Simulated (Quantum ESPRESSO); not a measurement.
# KScSe2 (invented, CuAu-ordered zincblende type): band edges, effective masses and transport, part 2 of 5

How do electrons and holes move in KScSe2 (invented, CuAu-ordered zincblende type)? Find the band edges, their curvature and the transport coefficients against doping.

Quantum ESPRESSO 7.5; DFT PBE, scalar-relativistic, plane waves, SG15 norm-conserving pseudopotentials.

So far, gap on the ground-state mesh (eV): step 2 (a first look on a coarse mesh) 1.46.

## 3. Relaxing the structure

Gaps and masses hang on the geometry, which is therefore relaxed at this level first.

relax.in

```
&control
   calculation = 'vc-relax'
   prefix = 'x'
   outdir = './tmp'
   pseudo_dir = './pseudo'
   tprnfor = .true.
   tstress = .true.
   forc_conv_thr = 2.0d-05
   etot_conv_thr = 1.0d-07
   nstep = 40
/
&system
   ibrav = 0
   nat = 4
   ntyp = 3
   ecutwfc = 60.0
   occupations = 'fixed'
   nbnd = 18
/
&electrons
   conv_thr = 1.0d-11
   mixing_beta = 0.7
   electron_maxstep = 100
/
&ions
/
&cell
   press_conv_thr = 0.1
/
ATOMIC_SPECIES
 K      39.0983  K.upf
 Sc     44.9559  Sc.upf
 Se     78.9710  Se.upf
CELL_PARAMETERS angstrom
     4.988790000    0.000000000    0.000000000
     0.000000000    4.988790000    0.000000000
     0.000000000    0.000000000    7.055220000
ATOMIC_POSITIONS crystal
 K      0.000000000   0.000000000   0.000000000
 Sc     0.500000000   0.500000000   0.500000000
 Se     0.000000000   0.500000000   0.250000000
 Se     0.500000000   0.000000000   0.750000000
K_POINTS automatic
 6 6 4 0 0 0
```

Started as:

```
$ OMP_NUM_THREADS=1 mpirun -n 4 pw.x -nk 4 -in relax.in > relax.out
```

Output:

```text
[banner, memory and clock lines left out]
Program PWSCF v.7.5

     Message from routine setup:
     using ibrav=0 with symmetry is DISCOURAGED, use correct ibrav instead

     G-vector sticks info

     bravais-lattice index     =            0
     lattice parameter (alat)  =       9.4274  a.u.
     unit-cell volume          =    1184.9434 (a.u.)^3
     number of atoms/cell      =            4
     number of atomic types    =            3
     number of electrons       =        32.00
     number of Kohn-Sham states=           18
     kinetic-energy cutoff     =      60.0000  Ry
     charge density cutoff     =     240.0000  Ry
     scf convergence threshold =      1.0E-11
     mixing beta               =       0.7000
     number of iterations used =            8  plain     mixing
     energy convergence thresh.=      1.0E-07
     force convergence thresh. =      2.0E-05
     press convergence thresh. =      1.0E-01
     Exchange-correlation= PBE
                           (   1   4   3   4   0   0   0)
     nstep                     =           40

     celldm(1)=   9.427447  celldm(2)=   0.000000  celldm(3)=   0.000000
     celldm(4)=   0.000000  celldm(5)=   0.000000  celldm(6)=   0.000000

     crystal axes: (cart. coord. in units of alat)
               a(1) = (   1.000000   0.000000   0.000000 )
               a(2) = (   0.000000   1.000000   0.000000 )
               a(3) = (   0.000000   0.000000   1.414215 )

     reciprocal axes: (cart. coord. in units 2 pi/alat)
               b(1) = (  1.000000  0.000000  0.000000 )
               b(2) = (  0.000000  1.000000  0.000000 )
               b(3) = (  0.000000  0.000000  0.707106 )

     PseudoPot. # 1 for K  read from file:
     ./pseudo/K.upf
     Pseudo is Norm-conserving, Zval =  9.0
     Using radial grid of  602 points,  6 beta functions with:
                l(1) =   0
                l(2) =   0
                l(3) =   1
                l(4) =   1
                l(5) =   2
                l(6) =   2

     PseudoPot. # 2 for Sc read from file:
     ./pseudo/Sc.upf
     Pseudo is Norm-conserving, Zval = 11.0
     Using radial grid of  602 points,  6 beta functions with:
                l(1) =   0
                l(2) =   0
                l(3) =   1
                l(4) =   1
                l(5) =   2
                l(6) =   2

     PseudoPot. # 3 for Se read from file:
     ./pseudo/Se.upf
     Pseudo is Norm-conserving, Zval =  6.0
     Using radial grid of  602 points,  6 beta functions with:
                l(1) =   0
                l(2) =   0
                l(3) =   1
                l(4) =   1
[...]
atomic species   valence    mass     pseudopotential
     K                 9.00    39.09830     K ( 1.00)
     Sc               11.00    44.95590     Sc( 1.00)
     Se                6.00    78.97100     Se( 1.00)

      8 Sym. Ops. (no inversion) found

   Cartesian axes

     site n.     atom                  positions (alat units)
         1        K      tau(   1) = (   0.0000000   0.0000000   0.0000000  )
         2        Sc     tau(   2) = (   0.5000000   0.5000000   0.7071073  )
         3        Se     tau(   3) = (   0.0000000   0.5000000   0.3535537  )
         4        Se     tau(   4) = (   0.5000000   0.0000000   1.0606610  )

     number of k points=    30
                       cart. coord. in units 2pi/alat
        k(    1) = (   0.0000000   0.0000000   0.0000000), wk =   0.0138889
        k(    2) = (   0.0000000   0.0000000   0.1767766), wk =   0.0277778
        k(    3) = (   0.0000000   0.0000000  -0.3535531), wk =   0.0138889
        k(    4) = (   0.0000000   0.1666667   0.0000000), wk =   0.0555556
        k(    5) = (   0.0000000   0.1666667   0.1767766), wk =   0.1111111
        k(    6) = (   0.0000000   0.1666667  -0.3535531), wk =   0.0555556
        k(    7) = (   0.0000000   0.3333333   0.0000000), wk =   0.0555556
        k(    8) = (   0.0000000   0.3333333   0.1767766), wk =   0.1111111
        k(    9) = (   0.0000000   0.3333333  -0.3535531), wk =   0.0555556
        k(   10) = (   0.0000000  -0.5000000   0.0000000), wk =   0.0277778
        k(   11) = (   0.0000000  -0.5000000   0.1767766), wk =   0.0555556
        k(   12) = (   0.0000000  -0.5000000  -0.3535531), wk =   0.0277778
        k(   13) = (   0.1666667   0.1666667   0.0000000), wk =   0.0555556
        k(   14) = (   0.1666667   0.1666667   0.1767766), wk =   0.1111111
        k(   15) = (   0.1666667   0.1666667  -0.3535531), wk =   0.0555556
        k(   16) = (   0.1666667   0.3333333   0.0000000), wk =   0.1111111
[...]
Dense  grid:    74469 G-vectors     FFT dimensions: (  48,  48,  72)

     Initial potential from superposition of free atoms

     starting charge      31.5525, renormalised to      32.0000
     Starting wfcs are random

     per-process dynamical memory:    69.7 Mb

     Self-consistent Calculation

     iteration #  1     ecut=    60.00 Ry     beta= 0.70
     Davidson diagonalization with overlap
     ethr =  1.00E-02,  avg # of iterations =  9.4

     total energy              =    -186.29253396 Ry
     estimated scf accuracy    <       0.84447006 Ry

     iteration #  2     ecut=    60.00 Ry     beta= 0.70
     Davidson diagonalization with overlap
     ethr =  2.64E-03,  avg # of iterations =  9.8

     total energy              =    -183.48067626 Ry
     estimated scf accuracy    <      37.21086791 Ry

     iteration #  3     ecut=    60.00 Ry     beta= 0.70
     Davidson diagonalization with overlap
     ethr =  2.64E-03,  avg # of iterations =  7.6

     total energy              =    -186.84072389 Ry
     estimated scf accuracy    <       0.33955510 Ry

     iteration #  4     ecut=    60.00 Ry     beta= 0.70
     Davidson diagonalization with overlap
     ethr =  1.06E-03,  avg # of iterations =  1.3

     total energy              =    -186.79271970 Ry
     estimated scf accuracy    <       0.29114255 Ry

     iteration #  5     ecut=    60.00 Ry     beta= 0.70
     Davidson diagonalization with overlap
     ethr =  9.10E-04,  avg # of iterations =  1.5

     total energy              =    -186.79506159 Ry
     estimated scf accuracy    <       0.14941829 Ry

     iteration #  6     ecut=    60.00 Ry     beta= 0.70
     Davidson diagonalization with overlap
     ethr =  4.67E-04,  avg # of iterations =  1.0

     total energy              =    -186.78470920 Ry
     estimated scf accuracy    <       0.13705716 Ry

     iteration #  7     ecut=    60.00 Ry     beta= 0.70
     Davidson diagonalization with overlap
     ethr =  4.28E-04,  avg # of iterations =  1.1

[...]
k(   25) = (   0.3855846  -0.5783768   0.0000000), wk =   0.0555556
        k(   26) = (   0.3855846  -0.5783768   0.1631039), wk =   0.1111111
        k(   27) = (   0.3855846  -0.5783768  -0.3262078), wk =   0.0555556
        k(   28) = (  -0.5783768  -0.5783768   0.0000000), wk =   0.0138889
        k(   29) = (  -0.5783768  -0.5783768   0.1631039), wk =   0.0277778
        k(   30) = (  -0.5783768  -0.5783768  -0.3262078), wk =   0.0138889

     Dense  grid:    60191 G-vectors     FFT dimensions: (  45,  45,  72)

     Initial potential from superposition of free atoms

     starting charge      31.5525, renormalised to      32.0000
     Starting wfcs are random

     per-process dynamical memory:    62.5 Mb

     Self-consistent Calculation

[...]
c_bands:  4 eigenvalues not converged
     c_bands:  4 eigenvalues not converged
     c_bands:  5 eigenvalues not converged
     c_bands:  1 eigenvalues not converged
     c_bands:  2 eigenvalues not converged
     c_bands:  1 eigenvalues not converged
     c_bands:  2 eigenvalues not converged
     c_bands:  5 eigenvalues not converged
[...]
total energy              =    -186.94459773 Ry
[...]
iteration # 12     ecut=    60.00 Ry     beta= 0.70
     Davidson diagonalization with overlap
     ethr =  6.66E-10,  avg # of iterations =  5.1

     total energy              =    -186.94459782 Ry
     estimated scf accuracy    <       0.00000005 Ry

     iteration # 13     ecut=    60.00 Ry     beta= 0.70
     Davidson diagonalization with overlap
     ethr =  1.67E-10,  avg # of iterations =  1.3

     total energy              =    -186.94459781 Ry
     estimated scf accuracy    <       0.00000003 Ry

     iteration # 14     ecut=    60.00 Ry     beta= 0.70
     Davidson diagonalization with overlap
     ethr =  8.56E-11,  avg # of iterations =  4.9

     total energy              =    -186.94459782 Ry
     estimated scf accuracy    <          9.0E-12 Ry

     iteration # 15     ecut=    60.00 Ry     beta= 0.70
     Davidson diagonalization with overlap
     c_bands:  1 eigenvalues not converged
     ethr =  1.00E-13,  avg # of iterations =  8.7

     total energy              =    -186.94459782 Ry
     estimated scf accuracy    <          2.1E-10 Ry

     iteration # 16     ecut=    60.00 Ry     beta= 0.70
     Davidson diagonalization with overlap
     ethr =  1.00E-13,  avg # of iterations =  5.4

     total energy              =    -186.94459782 Ry
     estimated scf accuracy    <          2.6E-11 Ry

     iteration # 17     ecut=    60.00 Ry     beta= 0.70
     Davidson diagonalization with overlap
     ethr =  1.00E-13,  avg # of iterations =  4.8

     total energy              =    -186.94459782 Ry
     estimated scf accuracy    <          6.0E-12 Ry

     iteration # 18     ecut=    60.00 Ry     beta= 0.70
     Davidson diagonalization with overlap
     ethr =  1.00E-13,  avg # of iterations =  1.0

     total energy              =    -186.94459782 Ry
     estimated scf accuracy    <          1.9E-12 Ry

     iteration # 19     ecut=    60.00 Ry     beta= 0.70
     Davidson diagonalization with overlap
     ethr =  1.00E-13,  avg # of iterations =  1.0

     End of self-consistent calculation

          k = 0.0000 0.0000 0.0000 (  7535 PWs)   bands (ev):

[...]
k = 0.0000 0.0000 0.1631 (  7484 PWs)   bands (ev):

[...]
k = 0.0000 0.0000-0.3262 (  7516 PWs)   bands (ev):

[...]
k =-0.0000 0.1928 0.0000 (  7502 PWs)   bands (ev):

[...]
k =-0.0000 0.1928 0.1631 (  7520 PWs)   bands (ev):

[...]
k =-0.0000 0.1928-0.3262 (  7528 PWs)   bands (ev):

[...]
k =-0.0000 0.3856 0.0000 (  7510 PWs)   bands (ev):

[...]
k =-0.0000 0.3856 0.1631 (  7528 PWs)   bands (ev):

[...]
k =-0.0000 0.3856-0.3262 (  7528 PWs)   bands (ev):

[...]
k = 0.0000-0.5784 0.0000 (  7508 PWs)   bands (ev):

[...]
k = 0.0000-0.5784 0.1631 (  7546 PWs)   bands (ev):

[...]
k = 0.0000-0.5784-0.3262 (  7512 PWs)   bands (ev):

[...]
k = 0.1928 0.1928 0.0000 (  7532 PWs)   bands (ev):

[...]
k = 0.1928 0.1928 0.1631 (  7520 PWs)   bands (ev):

[...]
k = 0.1928 0.1928-0.3262 (  7500 PWs)   bands (ev):

[...]
k = 0.1928 0.3856 0.0000 (  7554 PWs)   bands (ev):

[...]
k = 0.1928 0.3856 0.1631 (  7534 PWs)   bands (ev):

[...]
k = 0.1928 0.3856-0.3262 (  7522 PWs)   bands (ev):

[...]
k = 0.1928-0.5784 0.0000 (  7538 PWs)   bands (ev):

[...]
k = 0.1928-0.5784 0.1631 (  7562 PWs)   bands (ev):

[...]
k = 0.1928-0.5784-0.3262 (  7552 PWs)   bands (ev):

[...]
k = 0.3856 0.3856 0.0000 (  7540 PWs)   bands (ev):

[...]
k = 0.3856 0.3856 0.1631 (  7542 PWs)   bands (ev):

[...]
5.1135   5.3239

          k = 0.3856 0.3856-0.3262 (  7582 PWs)   bands (ev):

[...]
5.1355   5.3128

          k = 0.3856-0.5784 0.0000 (  7524 PWs)   bands (ev):

[...]
5.1046   5.1669

          k = 0.3856-0.5784 0.1631 (  7552 PWs)   bands (ev):

[...]
5.1059   5.1746

          k = 0.3856-0.5784-0.3262 (  7564 PWs)   bands (ev):

   -46.2639 -26.6585 -24.9264 -24.8436 -24.8385 -10.2972 -10.2668 -10.1097
    -8.0254  -8.0059   0.5187   1.1781   1.2517   1.8202   1.9181   2.3096
     5.1075   5.1808

          k =-0.5784-0.5784 0.0000 (  7532 PWs)   bands (ev):

   -46.2638 -26.6573 -24.9256 -24.8433 -24.8433 -10.2939 -10.2939 -10.0986
    -7.9851  -7.9851   0.4026   0.9648   1.3280   1.9825   1.9825   2.4775
     4.9865   4.9865

          k =-0.5784-0.5784 0.1631 (  7520 PWs)   bands (ev):

   -46.2638 -26.6573 -24.9256 -24.8433 -24.8433 -10.2939 -10.2939 -10.0988
    -7.9853  -7.9853   0.4350   1.0361   1.2812   1.9850   1.9850   2.3402
     4.9856   4.9856

          k =-0.5784-0.5784-0.3262 (  7568 PWs)   bands (ev):

   -46.2638 -26.6573 -24.9256 -24.8433 -24.8433 -10.2938 -10.2938 -10.0989
    -7.9855  -7.9855   0.4712   1.1220   1.2308   1.9876   1.9876   2.1921
     4.9847   4.9847

     highest occupied, lowest unoccupied level (ev):     2.7074    4.9847

!    total energy              =    -186.94459782 Ry
     estimated scf accuracy    <          4.9E-14 Ry

     The total energy is the sum of the following terms:
     one-electron contribution =    -101.35351798 Ry
     hartree contribution      =      55.84564175 Ry
     xc contribution           =     -28.89655042 Ry
     ewald contribution        =    -112.54017117 Ry

     convergence has been achieved in  19 iterations

     Forces acting on atoms (cartesian axes, Ry/au):

     atom    1 type  1   force =     0.00000000    0.00000000    0.00000000
     atom    2 type  2   force =     0.00000000    0.00000000    0.00000000
     atom    3 type  3   force =     0.00000000    0.00000000   -0.00000093
     atom    4 type  3   force =     0.00000000    0.00000000    0.00000093

     Total force =     0.000001     Total SCF correction =     0.000000
     SCF correction compared to forces is large: reduce conv_thr to get better values

     Computing stress (Cartesian axis) and pressure

          total   stress  (Ry/bohr**3)                   (kbar)     P=        0.01
   0.00000006   0.00000000   0.00000000            0.01        0.00        0.00
   0.00000000   0.00000006   0.00000000            0.00        0.01        0.00
   0.00000000   0.00000000   0.00000012            0.00        0.00        0.02

     XML data file, charge density, pseudopotentials, collected wavefunctions
```

Wall time 11 min (4 MPI ranks of Arm Neoverse V2, shared host); peak memory 0.14 GiB; 45 min of CPU time.

The steps of the relaxation:

```csv
step,energy less that of the first step (eV),largest force (eV/Å),volume (Å³)
1,0.0000,2.2478,175.59
2,-0.3288,2.1304,171.32
3,-0.7854,1.9190,165.02
4,-1.3642,1.5124,155.83
5,-1.8942,0.6560,142.89
6,-1.9560,0.0133,136.35
7,-1.9712,0.1331,138.42
8,-1.9888,0.1772,140.48
9,-2.0122,0.1563,142.81
10,-2.0403,0.0642,145.57
11,-2.0630,0.1256,148.70
12,-2.0689,0.1817,148.83
13,-2.0809,0.2482,148.36
14,-2.1004,0.2988,147.00
15,-2.1255,0.2562,144.04
16,-2.1348,0.1085,142.12
17,-2.1370,0.0236,141.88
18,-2.1372,0.0024,142.14
19,-2.1372,0.0000,142.21
20,-2.1372,0.0000,142.23
21,-2.1369,0.0000,142.23
```

```csv
cell as run,before,after,change
a (Å),4.989,4.313,-13.6 %
b (Å),4.989,4.313,-13.6 %
c (Å),7.055,7.647,+8.4 %
volume (Å³/atom),43.90,35.56,-19.0 %
```

The atoms that moved most (Å, as changes of fractional coordinates times the final cell):

```csv
atom,dx,dy,dz,length
Se4,0.000,0.000,-0.470,0.470
Se3,0.000,0.000,0.470,0.470
```

This step gave:

| Property | Result |
| --- | --- |
| free energy | -2543.5108 eV |
| energy per atom | -635.8777 eV |
| volume per atom | 35.56 Å³ |
| pressure | 0.001333 GPa |
| gap on the ground-state mesh | 2.277 eV |

The relaxation ends with a largest force of 2.4e-5 eV/Å.

(Continued in part 3 of 5.)

[Launcher and loader lines and one remark on files are left out of these logs.]

[Logs are printed without paths, hosts, clocks, repeated set-up lines and the standing remarks that a program may print on its own settings, such as how far it seeks lower states.]

[Hosts, paths, dates, database ids (printed as entryN), source tags and the programs' standing remarks are cut or masked in the printed files.]
